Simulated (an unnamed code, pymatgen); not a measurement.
# Powder indexing, worked

The list is the powder pattern of one crystalline phase, taken with Cu Kα (mean) X-rays, λ = 1.54184 Å. Its formula is K3Sc.

Simulated with pymatgen: kinematic powder X-ray diffraction, neutral independent atoms without anomalous dispersion, Lorentz-polarisation factor of an unpolarised beam without monochromator; no thermal factor. Listed are lines of intensity 1 or more between 0° and 120°.

```
 2θ (°)      I
 26.254  100.0
 37.468   17.9
 46.327   36.5
 54.029   10.9
 61.038   14.5
 67.600    3.4
 73.864   15.5
 79.935    1.5
 85.893    7.7
 91.808    4.4
 97.741    4.0
103.760    3.8
109.938   11.4
```

Find the lattice, the cell and the symmetry.

Take 1/d² = (2 sin θ/λ)² for each line. The values are whole multiples N of one number, 0.010848 Å⁻², so the metric is cubic with N = h² + k² + l².

```
 2θ (°)  1/d² (Å⁻²)    N          hkl  a = d√N (Å)
 26.254     0.08679    8          220       9.6010
 37.468     0.17357   16          400       9.6012
 46.327     0.26035   24          422       9.6013
 54.029     0.34714   32          440       9.6011
 61.038     0.43392   40          620       9.6012
 67.600     0.52071   48          444       9.6012
 73.864     0.60749   56          642       9.6012
 79.935     0.69427   64          800       9.6012
 85.893     0.78105   72     822, 660       9.6012
 91.808     0.86784   80          840       9.6012
 97.741     0.95462   88          664       9.6012
103.760     1.04141   96          844       9.6012
109.938     1.12819  104  862, 10 2 0       9.6012
```

Cell: a = 9.6012 Å; volume 885.1 Å³.

A caution: the listed lines alone also index on a primitive cell 4 times smaller. The lines that need the cell above are too weak to be listed or lie outside the range, so it follows only from the chemistry or from better data.

In the true cell: All indices obey h, k, l all odd or all even, so the lattice is face-centred (F). The space group sets no further condition on zones or rows. Absences alone leave F23, Fm-3, F432, F-43m and Fm-3m; intensities must choose among them. The listed lines don't settle it: they also obey conditions that the true group lacks (for one, 0kl: k+l=4n; hhl: l=2n), since the lines that break them are weak, overlapped or out of range. Groups such as Fd-3c, F-43c, Fm-3c, Fd-3, Fd-3m, F4_132, Ia-3d and I-43d, each with conditions of its own, can't be excluded from this list.

In the model, 4 formula units of K3Sc fill the cell, 55.3 Å³ a site, density 1.22 g/cm³.

The structure behind the pattern is K3Sc in Fm-3m (no. 225):

```
site  atom    x    y    z
  4a    Sc    0    0    0
  4b     K  1/2    0    0
  8c     K  1/4  1/4  3/4
```

A made-up structure: cell and coordinates come from a r2SCAN relaxation of a made-up starting structure.

What the underlying runs cost (K3Sc), all on 4 threads of Arm Neoverse V1, shared host:

| program | run | level | atoms | k-mesh | cutoff | wall time |
| --- | --- | --- | --- | --- | --- | --- |
| pymatgen | X-ray powder pattern | – | – | – | – | 1.9 s |
| unnamed code | cell relaxation | r2SCAN | 4 | 6×6×6 | 500 eV | 18 s |

[Logs are printed without paths, hosts, clocks, repeated set-up lines and the standing remarks that a program may print on its own settings, such as how far it seeks lower states.]

[A formula made up here can match a known compound.]
